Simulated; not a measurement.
# Stretching the linear Pr chain, moments started antiparallel

Wanted: energy, moment and open channels of the linear Pr chain, moments started antiparallel from 12 % compression to 30 % stretch.

Method: DFT PBE, plane waves, PAW; relaxation of a chain's period, in the first sound run; inputs show where later runs differ.

In doubt: warnings of the run leave room for a lower electronic state, so energies may not be the lowest and differences between runs may mislead; a part-filled 4f shell, where there is one, can sit in one of many states, so energies may not be the lowest and differences between runs may mislead; derivatives with an open 4f shell can jump between states, which bears on forces and vibrations.

### Step 1. The structure

The cell holds 2 atoms: 2 Pr. Its edges and angles: a = 7.500 Å, b = 7.500 Å, c = 7.714 Å, α = 90.0°, β = 90.0°, γ = 90.0°. Vacuum lies along a and b. The structure's axis is c.

As a file:

```cif
data_structure
_symmetry_space_group_name_H-M 'P 1'
_symmetry_Int_Tables_number 1
_cell_length_a 7.5000
_cell_length_b 7.5000
_cell_length_c 7.7140
_cell_angle_alpha 90.000
_cell_angle_beta 90.000
_cell_angle_gamma 90.000
_cell_volume 433.91
loop_
_atom_site_label
_atom_site_type_symbol
_atom_site_fract_x
_atom_site_fract_y
_atom_site_fract_z
_atom_site_occupancy
Pr1 Pr 0.50000 0.50000 0.00000 1
Pr2 Pr 0.50000 0.50000 0.50000 1
```

### Step 2. Relaxing the period

Band widths follow the bond lengths, so the chain is relaxed first. The atoms and the third cell vector are free; the box across stays fixed as vacuum. Moments are seeded so that a magnetic state can form if it lies lower. A Fermi-Dirac smearing is set since the result may be a metal. The pressure printed is a third of the stress's trace over the whole box, vacuum included; only the stress along the axis is relaxed.

Contents of input.yaml:

```yaml
crystal:
  lattice:
    - [7.5, 0.0, 0.0]
    - [0.0, 7.5, 0.0]
    - [0.0, 0.0, 7.714]
  atoms:
    - { symbol: Pr, position: [0.5, 0.5, 0.0], spin: 3.0 }
    - { symbol: Pr, position: [0.5, 0.5, 0.5], spin: -3.0 }
magnetization:
  spin_polarized: true
kpoints:
  mp_grid: { grid: [1, 1, 11] }
scf:
  occupations: { method: fermi_dirac, width: 0.05 }
hamiltonian:
  xc: pbe
relax:
  cell: { fix: [a, b, alpha, beta, gamma] }
  max_steps: 60
```

Launch:

```sh
> dft run input.yaml --threads 4 --pin off --max-ram 8192MiB --backend cpu --events-out ev --progress --plain --runs-dir out
```

Numbers of over 12 decimals in the logs are rounded to 6 here.

Log:

```text
band count auto-derived: 30 (N_el = 26.0; filled up to band 13; 20 by the electrons, moments and atoms)
Engine: dft, aarch64-unknown-linux-gnu
Pseudopotentials: kind: paw
Pseudopotential: Pr, paw, valence charge 13, recommended cutoff 420 eV (normal), Pr.paw
Functional definition: PBE
  parameter kappa = 0.804
  parameter beta = 0.066725
  exchange = pbe_x(kappa = kappa, mu = beta*pi^2/3)
  correlation = pbe_c(beta = beta)
Crystal: 2 atoms, lattice volume = 433.913 Å³
Basis set: ecut = 420 eV, 8465 PW (Γ), exchange–correlation on 108×108×108 points (8 copies of the dense FFT grid, shifted against one another)
Bands: 30, of which v1, the nominal top of the filled ones, is band 13 counted from 1 (12 counted from 0)
Symmetry: 16 space group operations
Space group: P4/mmm (ITA 123), of the structure as read, at distance tolerance 7.6e-5 Å
Magnetic group: BNS 123.348 (UNI 1008), of the structure as read, at distance tolerance 7.6e-5 Å
k-points: 6 of 11
Non-local potential: Pr, projectors of the file, l = 0: 3, l = 1: 2, l = 2: 2, l = 3: 3
PAW form: soft (Blöchl's): semilocal exchange-correlation on the pseudo side does not see the compensation charge
PAW one-centre angular grid: Pr, 590 points (default); XC on 64 Gauss nodes
Initial density: superposition of atomic densities (neutral atoms: chi_scale 0, normalization atom)
Starting moments: Σ|m| = 6 μB on 2 of 2 sites
Starting magnetic order: antiferromagnet; a translation exchanges its spin sublattices: spin-degenerate at every k-point
Initial wavefunctions: pseudopotential atomic-orbital guess
Functional: x = pbe(κ = 0.804, μ = 0.219515), c = pbe(β = 0.066725)
SCF iter   1: F=—  HF=-13861.377015 eV  |F-HF|=—  |Δ(HF+E_count)|=         —  Δρ=2.04e-2 (↑2.04e-2 ↓2.04e-2)  dr2=3.21e0  dr2_m=1.36e0  M=0.000 μB ∫|m|=5.829 μB  β_m=0.30  ethr=3.10e-3  ⟨swp⟩=4.5  Hψ=662  notcnv=0  defer=1
Mixer restart at iter 1: flushing history
preconditioner: auto → LDOS  [metal: Δε(μ)=0.011 eV  Ē_g=1.268 eV  σ=0.050 eV  W_gap=0.05  n_scr=32 (ndim 8)  ℏωp=5.6 eV  f_vac=0.432  D(μ)=62.27/eV (n_scr^D=964)]
spin=Collinear: LDOS preconditioning applied to the charge; magnetization (m = ρ↑ − ρ↓) channel mixes plain (no charge-response kernel on spin).
SCF iter   2: F=—  HF=-13861.819927 eV  |F-HF|=—  |Δ(HF+E_count)|=         —  Δρ=1.46e-2 (↑1.46e-2 ↓1.46e-2)  dr2=1.15e0  dr2_m=6.92e-1  M=0.000 μB ∫|m|=5.696 μB  β_m=0.30  ethr=3.10e-3  ⟨swp⟩=3.0  Hψ=372  notcnv=0  defer=12
Mixer restart at iter 2: flushing history
SCF iter   3: F=—  HF=-13862.351116 eV  |F-HF|=—  |Δ(HF+E_count)|=   5.31e-1  Δρ=1.12e-2 (↑1.12e-2 ↓1.12e-2)  dr2=5.04e-1  dr2_m=3.94e-1  M=0.000 μB ∫|m|=5.647 μB  β_m=0.61  ethr=3.10e-3  ⟨swp⟩=3.8  Hψ=350  notcnv=0  defer=12
SCF iter   4: F=—  HF=-13863.639437 eV  |F-HF|=—  |Δ(HF+E_count)|=    1.29e0  Δρ=3.99e-3 (↑3.99e-3 ↓3.99e-3)  dr2=2.65e-2  dr2_m=5.46e-2  M=0.000 μB ∫|m|=5.684 μB  β_m=0.62  ethr=1.94e-3  ⟨swp⟩=4.7  Hψ=601  notcnv=0  defer=11
SCF iter   5: F=—  HF=-13863.841241 eV  |F-HF|=—  |Δ(HF+E_count)|=   2.02e-1  Δρ=2.65e-3 (↑2.65e-3 ↓2.65e-3)  dr2=3.05e-2  dr2_m=2.39e-2  M=0.000 μB ∫|m|=5.738 μB  β_m=0.81  ethr=1.02e-4  ⟨swp⟩=4.7  Hψ=515  notcnv=0  defer=13
SCF iter   6: F=—  HF=-13863.990049 eV  |F-HF|=—  |Δ(HF+E_count)|=   1.49e-1  Δρ=1.27e-3 (↑1.27e-3 ↓1.27e-3)  dr2=4.71e-3  dr2_m=4.55e-3  M=0.000 μB ∫|m|=5.929 μB  β_m=0.91  ethr=1.02e-4  ⟨swp⟩=5.8  Hψ=683  notcnv=0  defer=4
SCF iter   7: F=—  HF=-13863.993238 eV  |F-HF|=—  |Δ(HF+E_count)|=   3.19e-3  Δρ=9.75e-4 (↑9.75e-4 ↓9.75e-4)  dr2=4.07e-3  dr2_m=2.53e-3  M=0.000 μB ∫|m|=6.015 μB  β_m=0.95  ethr=1.81e-5  ⟨swp⟩=5.7  Hψ=587  notcnv=0  defer=6
SCF iter   8: F=—  HF=-13864.003128 eV  |F-HF|=—  |Δ(HF+E_count)|=   9.89e-3  Δρ=1.14e-4 (↑1.14e-4 ↓1.14e-4)  dr2=4.71e-4  dr2_m=9.73e-6  M=0.000 μB ∫|m|=5.990 μB  β_m=0.97  ethr=1.57e-5  ⟨swp⟩=4.2  Hψ=459  notcnv=0  defer=10
SCF iter   9: F=—  HF=-13864.003275 eV  |F-HF|=—  |Δ(HF+E_count)|=   1.47e-4  Δρ=7.74e-5 (↑7.74e-5 ↓7.74e-5)  dr2=1.48e-4  dr2_m=4.58e-6  M=0.000 μB ∫|m|=5.998 μB  β_m=0.99  ethr=1.81e-6  ⟨swp⟩=2.2  Hψ=348  notcnv=0  defer=10
SCF iter  10: F=—  HF=-13864.003336 eV  |F-HF|=—  |Δ(HF+E_count)|=   6.11e-5  Δρ=2.71e-5 (↑2.71e-5 ↓2.71e-5)  dr2=9.45e-6  dr2_m=1.14e-6  M=0.000 μB ∫|m|=6.012 μB  β_m=0.97  ethr=5.69e-7  ⟨swp⟩=2.3  Hψ=242  notcnv=0  defer=10
SCF iter  11: F=—  HF=-13864.029852 eV  |F-HF|=—  |Δ(HF+E_count)|=   2.65e-2  Δρ=4.18e-5 (↑4.18e-5 ↓4.18e-5)  dr2=4.26e-5  dr2_m=9.70e-7  M=0.000 μB ∫|m|=6.014 μB  β_m=0.97  ethr=3.64e-8  ⟨swp⟩=3.5  Hψ=385  notcnv=0  defer=10
SCF iter  12: F=—  HF=-13864.029865 eV  |F-HF|=—  |Δ(HF+E_count)|=   1.32e-5  Δρ=3.76e-5 (↑3.76e-5 ↓3.76e-5)  dr2=3.26e-5  dr2_m=1.01e-6  M=0.000 μB ∫|m|=6.014 μB  β_m=0.98  ethr=3.64e-8  ⟨swp⟩=2.0  Hψ=187  notcnv=0  defer=10
SCF iter  13: F=—  HF=-13864.029921 eV  |F-HF|=—  |Δ(HF+E_count)|=   5.66e-5  Δρ=1.35e-5 (↑1.35e-5 ↓1.35e-5)  dr2=5.41e-6  dr2_m=1.08e-7  M=0.000 μB ∫|m|=6.017 μB  β_m=0.95  ethr=3.64e-8  ⟨swp⟩=2.0  Hψ=278  notcnv=0  defer=10
SCF iter  14: F=—  HF=-13864.029922 eV  |F-HF|=—  |Δ(HF+E_count)|=   3.52e-8  Δρ=7.77e-6 (↑7.77e-6 ↓7.77e-6)  dr2=1.40e-6  dr2_m=7.95e-8  M=0.000 μB ∫|m|=6.019 μB  β_m=0.97  ethr=2.08e-8  ⟨swp⟩=3.0  Hψ=307  notcnv=0  defer=10
SCF iter  15: F=—  HF=-13864.029924 eV  |F-HF|=—  |Δ(HF+E_count)|=   2.63e-6  Δρ=3.68e-6 (↑3.68e-6 ↓3.68e-6)  dr2=1.91e-7  dr2_m=1.16e-8  M=0.000 μB ∫|m|=6.019 μB  β_m=0.99  ethr=5.39e-9  ⟨swp⟩=2.0  Hψ=276  notcnv=0  defer=10
SCF iter  16: F=—  HF=-13864.029925 eV  |F-HF|=—  |Δ(HF+E_count)|=   4.54e-7  Δρ=1.67e-6 (↑1.67e-6 ↓1.67e-6)  dr2=2.62e-8  dr2_m=5.81e-9  M=0.000 μB ∫|m|=6.020 μB  β_m=0.99  ethr=7.34e-10  ⟨swp⟩=2.0  Hψ=263  notcnv=0  defer=10
SCF iter  17: F=—  HF=-13864.029925 eV  |F-HF|=—  |Δ(HF+E_count)|=   3.03e-8  Δρ=9.09e-7 (↑9.09e-7 ↓9.09e-7)  dr2=1.89e-8  dr2_m=9.81e-10  M=0.000 μB ∫|m|=6.020 μB  β_m=0.88  ethr=1.01e-10  ⟨swp⟩=2.5  Hψ=281  notcnv=0  defer=10
SCF iter  18: F=-13864.029925 eV  HF=-13864.029925 eV  |F-HF|=6.31e-8  |Δ(HF+E_count)|=   2.76e-8  Δρ=3.04e-6 (↑3.04e-6 ↓3.04e-6)  dr2=7.33e-8  dr2_m=1.95e-8  M=0.000 μB ∫|m|=6.020 μB  ethr=7.29e-11  ⟨swp⟩=2.3  Hψ=522  notcnv=0
SCF 1 converged in 18 iterations: F = -13864.029925 eV  dr2 = 7.33e-8
  greatest PAW one-centre occupation: 1.014 electrons in one spin orbital (limit 2), on the Pr atom at site 1 (counted from 0), in its partial waves of l = 0
[...]
relax step   6: F+E_penalty+E_count = -13864.50951500 eV  Δ(F+E_penalty+E_count) = -1.346e-1 eV  max|allowed force component| = 0.000e0 eV/Å  Δτ_max = 0.0000 Å  P = -0.711 GPa  Ω = 346.521 Å³  energy of the carried Pulay correction = +6.592e-3 eV  fix = [a, b, alpha, beta, gamma]  reactions: a -0.635, b -0.635 GPa  (9 SCF iters, dr2 threshold 2.00e-7 eV, accepted)
[...]
relax step   7: F+E_penalty+E_count = -13864.59889091 eV  Δ(F+E_penalty+E_count) = -8.938e-2 eV  max|allowed force component| = 0.000e0 eV/Å  Δτ_max = 0.0000 Å  P = -0.585 GPa  Ω = 324.825 Å³  energy of the carried Pulay correction = +8.422e-3 eV  fix = [a, b, alpha, beta, gamma]  reactions: a -0.680, b -0.680 GPa  (10 SCF iters, dr2 threshold 2.00e-7 eV, accepted)
[...]
relax step   8: F+E_penalty+E_count = -13864.61420924 eV  Δ(F+E_penalty+E_count) = -1.532e-2 eV  max|allowed force component| = 0.000e0 eV/Å  Δτ_max = 0.0000 Å  P = -0.468 GPa  Ω = 314.113 Å³  energy of the carried Pulay correction = +9.358e-3 eV  fix = [a, b, alpha, beta, gamma]  reactions: a -0.698, b -0.698 GPa  (10 SCF iters, dr2 threshold 2.00e-7 eV, accepted)
Basis set: ecut = 420 eV, 6195 PW (Γ), exchange–correlation on 108×108×80 points (8 copies of the dense FFT grid, shifted against one another)
Initial wavefunctions: pseudopotential atomic-orbital guess (no wavefunctions were taken with the density)
iter 1 solved again at ethr=5.41e-7 eV; its pass at ethr=3.10e-3 eV (dr2=1.41e-4 eV) is discarded
SCF iter   1: F=—  HF=-13864.612256 eV  |F-HF|=—  |Δ(HF+E_count)|=         —  Δρ=6.74e-5 (↑6.74e-5 ↓6.74e-5)  dr2=1.01e-5  dr2_m=4.14e-6  M=0.000 μB ∫|m|=4.505 μB  β_m=0.65  ethr=5.41e-7  ⟨swp⟩=3.3  Hψ=1201  notcnv=0
preconditioner: auto → LDOS  [metal: Δε(μ)=0.085 eV  Ē_g=1.690 eV  σ=0.050 eV  W_gap=0.40  n_scr=30 (ndim 8)  ℏωp=6.6 eV  f_vac=0.468  D(μ)=17.10/eV (n_scr^D=160)]
spin=Collinear: LDOS preconditioning applied to the charge; magnetization (m = ρ↑ − ρ↓) channel mixes plain (no charge-response kernel on spin).
SCF iter   2: F=—  HF=-13864.612060 eV  |F-HF|=—  |Δ(HF+E_count)|=   1.96e-4  Δρ=3.06e-5 (↑3.06e-5 ↓3.06e-5)  dr2=8.04e-6  dr2_m=5.38e-7  M=0.000 μB ∫|m|=4.505 μB  β_m=0.60  ethr=3.89e-8  ⟨swp⟩=2.0  Hψ=263  notcnv=0
SCF iter   3: F=—  HF=-13864.612061 eV  |F-HF|=—  |Δ(HF+E_count)|=   1.41e-6  Δρ=1.02e-5 (↑1.02e-5 ↓1.02e-5)  dr2=2.66e-7  dr2_m=2.27e-7  M=0.000 μB ∫|m|=4.506 μB  β_m=0.63  ethr=3.09e-8  ⟨swp⟩=2.0  Hψ=264  notcnv=0
SCF iter   4: F=—  HF=-13864.612062 eV  |F-HF|=—  |Δ(HF+E_count)|=   5.71e-7  Δρ=3.37e-6 (↑3.37e-6 ↓3.37e-6)  dr2=2.84e-8  dr2_m=1.83e-8  M=0.000 μB ∫|m|=4.506 μB  β_m=0.77  ethr=1.02e-9  ⟨swp⟩=2.0  Hψ=267  notcnv=0
SCF iter   5: F=—  HF=-13864.612062 eV  |F-HF|=—  |Δ(HF+E_count)|=   3.92e-7  Δρ=1.96e-6 (↑1.96e-6 ↓1.96e-6)  dr2=6.33e-8  dr2_m=3.55e-9  M=0.000 μB ∫|m|=4.506 μB  β_m=0.56  ethr=1.09e-10  ⟨swp⟩=3.3  Hψ=345  notcnv=0
SCF iter   6: F=—  HF=-13864.612062 eV  |F-HF|=—  |Δ(HF+E_count)|=   6.90e-8  Δρ=1.04e-6 (↑1.04e-6 ↓1.04e-6)  dr2=8.54e-9  dr2_m=1.74e-9  M=0.000 μB ∫|m|=4.506 μB  β_m=0.52  ethr=1.09e-10  ⟨swp⟩=2.2  Hψ=262  notcnv=0
SCF iter   7: F=—  HF=-13864.612063 eV  |F-HF|=—  |Δ(HF+E_count)|=   3.45e-8  Δρ=3.59e-7 (↑3.59e-7 ↓3.59e-7)  dr2=3.61e-10  dr2_m=1.36e-10  M=0.000 μB ∫|m|=4.505 μB  β_m=0.76  ethr=3.28e-11  ⟨swp⟩=2.0  Hψ=272  notcnv=0
SCF iter   8: F=—  HF=-13864.612062 eV  |F-HF|=—  |Δ(HF+E_count)|=   9.17e-8  Δρ=2.94e-7 (↑2.94e-7 ↓2.94e-7)  dr2=5.22e-10  dr2_m=1.11e-10  M=0.000 μB ∫|m|=4.505 μB  β_m=0.76  ethr=1.39e-12  ⟨swp⟩=2.0  Hψ=271  notcnv=0
SCF iter   9: F=—  HF=-13864.612062 eV  |F-HF|=—  |Δ(HF+E_count)|=   1.56e-9  Δρ=8.43e-8 (↑8.43e-8 ↓8.43e-8)  dr2=3.03e-11  dr2_m=1.00e-11  M=0.000 μB ∫|m|=4.505 μB  β_m=0.85  ethr=1.39e-12  ⟨swp⟩=2.0  Hψ=268  notcnv=0
SCF iter  10: F=—  HF=-13864.612062 eV  |F-HF|=—  |Δ(HF+E_count)|=  5.64e-11  Δρ=4.72e-8 (↑4.72e-8 ↓4.72e-8)  dr2=1.35e-11  dr2_m=3.60e-12  M=0.000 μB ∫|m|=4.505 μB  β_m=0.92  ethr=1.00e-12  ⟨swp⟩=2.0  Hψ=267  notcnv=0
SCF iter  11: F=—  HF=-13864.612062 eV  |F-HF|=—  |Δ(HF+E_count)|=  3.73e-10  Δρ=2.80e-8 (↑2.80e-8 ↓2.80e-8)  dr2=2.29e-12  dr2_m=7.49e-13  M=0.000 μB ∫|m|=4.505 μB  β_m=0.91  ethr=1.00e-12  ⟨swp⟩=1.0  Hψ=180  notcnv=0
SCF iter  12: F=-13864.612062 eV  HF=-13864.612062 eV  |F-HF|=5.46e-12  |Δ(HF+E_count)|=  3.64e-12  Δρ=3.54e-8 (↑3.54e-8 ↓3.54e-8)  dr2=4.22e-12  dr2_m=1.91e-12  M=0.000 μB ∫|m|=4.505 μB  ethr=1.00e-12  ⟨swp⟩=4.0  Hψ=603  notcnv=0
SCF 9 converged in 12 iterations: F = -13864.612062 eV  dr2 = 4.22e-12
  greatest PAW one-centre occupation: 0.994 electrons in one spin orbital (limit 2), on the Pr atom at site 1 (counted from 0), in its partial waves of l = 0
relax step   9: F+E_penalty+E_count = -13864.61206244 eV  Δ(F+E_penalty+E_count) = +2.147e-3 eV  max|allowed force component| = 0.000e0 eV/Å  Δτ_max = 0.0000 Å  P = -0.478 GPa  Ω = 314.113 Å³  fix = [a, b, alpha, beta, gamma]  reactions: a -0.707, b -0.707 GPa  stress off target by 1.98e-2 GPa on what of the cell is left free  SCF on the basis re-selected at this cell (its energy is not comparable with the rows above)  (12 SCF iters)
basis re-selected at this cell: Δ(F+E_penalty+E_count) = +2.147e-3 eV, ΔP = -0.010 GPa vs the last step (what re-selecting the basis moved, of the pressure what is left beyond the Pulay correction that the steps carried, after the strain that the cell walked since its last selection, with what the two solves' SCF thresholds leave and, on support functions, any second-order correction that the steps lacked; it is no measure of the basis error at this ecutwfc). The dense FFT grid was sized anew with the basis: this SCF ran on 54×54×40 points, the steps before it on 54×54×54, so part of this shift can come from that change (see relax.cell in the input reference). [rest of the remark cut]
SCF converged after 12 iterations
Magnetization: 0.0000 μB (13.0000 up, 13.0000 down)
Absolute magnetization: 4.4989 μB (∫|ρ↑−ρ↓|, with the PAW one-centre terms)
Spin contamination: 2.1655 ħ² per cell (⟨S²⟩ above its minimum at these occupations)
Per-site moments (μB) at R_I (Å): [(2.168479, 1.151749), (-2.168479, 1.151749)]
Free energy (F): -13864.612062 eV
Harris-Foulkes:  -13864.612062 eV  (|F-HF|=5.46e-12)
Internal energy: -13864.474373 eV  (E = F + TS)
E sigma→0 (E₀):  -13864.543218 eV
Entropy (-TS):   -0.137690 eV (-68.845 meV/atom)
Fermi energy:    0.242671 eV
--- Per-component energies (eV) ---
  E_band       = -354.330796
  E_kinetic    = 676.728833
  E_local      = -3693.597948  (includes V_loc(G=0)·N_el)
  E_nonlocal   = 149.763529
  E_hartree    = 1503.238838
  E_xc         = -436.747503
  E_vxc        = -477.413289  (∫ρ·V_xc dr)
  E_paw        = -11299.729556  (= ΣΔE_a)
  E_vpaw       = -16.289519  (= ΣTr[D̂ρ^β])
  E_aug_tail   = -0.000000  (compensation charges beyond the density's cutoff)
  E_ewald      = -764.130565
  E_smearing   = -0.137690  (= −TS)
  E_closure    = -0.000000  (closes the sum)
  Σ components = -13864.612062   (vs F -13864.612062, Δ=0.00e0)
--- Forces (eV/Å), atoms counted from 1 ---
  atom   1  Pr     0.00000000    -0.00000000    -0.00000000
  atom   2  Pr    -0.00000000    -0.00000000    -0.00000000
  max |Σ_I F_I| component: 5.68e-29 eV/Å
--- Stress (GPa, compression-positive) ---
       -0.706565      -0.000000       0.000000
       -0.000000      -0.706565       0.000000
        0.000000       0.000000      -0.019844
  P = ⅓ Tr σ = -0.4777 GPa (-4.777 kbar)
--- Relaxed structure (8 steps of the walk, 8 accepted, 1 SCFs on fresh bases) ---
  F+E_penalty+E_count = -13864.61206244 eV   max|allowed force component| = 0.000e0 eV/Å   (the final SCF, on the basis selected at the relaxed cell)
  cell:  # Å, volume = 314.1134 Å³
    - [7.5, 0.0, 0.0]
    - [0.0, 7.5, 0.0]
    - [0.0, 0.0, 5.584238]
  atoms:
    - { symbol: Pr, position: [0.5, 0.5, 0.0] }
    - { symbol: Pr, position: [0.5, 0.5, 0.5] }
```

The job ended after 21 s (4 threads of Arm Neoverse V2, shared host; peak memory 0.78 GiB).

The steps of the relaxation:

| step | energy less that of the first step (eV) | largest force component (eV/Å) | pressure (GPa) | volume (Å³) |
| --- | --- | --- | --- | --- |
| 1 | 0.0000 | 0.0000 | -0.63 | 433.91 |
| 2 | -0.0098 | 0.0000 | -0.64 | 430.67 |
| 3 | -0.1023 | 0.0000 | -0.66 | 409.51 |
| 4 | -0.2160 | 0.0000 | -0.73 | 388.83 |
| 5 | -0.3449 | 0.0000 | -0.74 | 367.67 |
| 6 | -0.4796 | 0.0000 | -0.71 | 346.52 |
| 7 | -0.5690 | 0.0000 | -0.58 | 324.82 |
| 8 | -0.5843 | 0.0000 | -0.47 | 314.11 |
| 9* | -0.5821 | 0.0000 | -0.48 | 314.11 |

Relaxation steps marked * repeat the geometry before them on a plane-wave basis chosen anew for their cell, so energy and pressure can jump there.

The run keeps the 16 symmetry operations that it works with, so distortions that break them were not tested.

```
cell as run  before  after   change
      c (Å)   7.714  5.584  -27.6 %
```

The relaxed structure:

```xyz
2
Lattice="7.5000 0.0000 0.0000 0.0000 7.5000 0.0000 0.0000 0.0000 5.5842" Properties=species:S:1:pos:R:3
Pr    3.7500    3.7500    0.0000
Pr    3.7500    3.7500    2.7921
```

Numbers from this step:

```yaml
energy_at_zero_smearing: -13864.5432 eV
absolute_moment: 4.499 μB
cell_length_along_the_wire: 5.584 Å
```

Site moment by atom:

```
atom  site moment (μB)
 Pr1              2.17
 Pr2             -2.17
```

The cell's length comes to 5.584 Å with an absolute moment of 4.50 μB a cell. That is -28 % against the start, more than a small adjustment.

The cell shrank by 27.6 % in its periodic edges.

[end of part 1 of 3]

[Logs are printed without paths, hosts, clocks, repeated set-up lines and the standing remarks that a program may print on its own settings, such as how far it seeks lower states.]

[Hosts, paths, dates, database ids (printed as entryN), source tags and the programs' standing remarks are cut or masked in the printed files.]
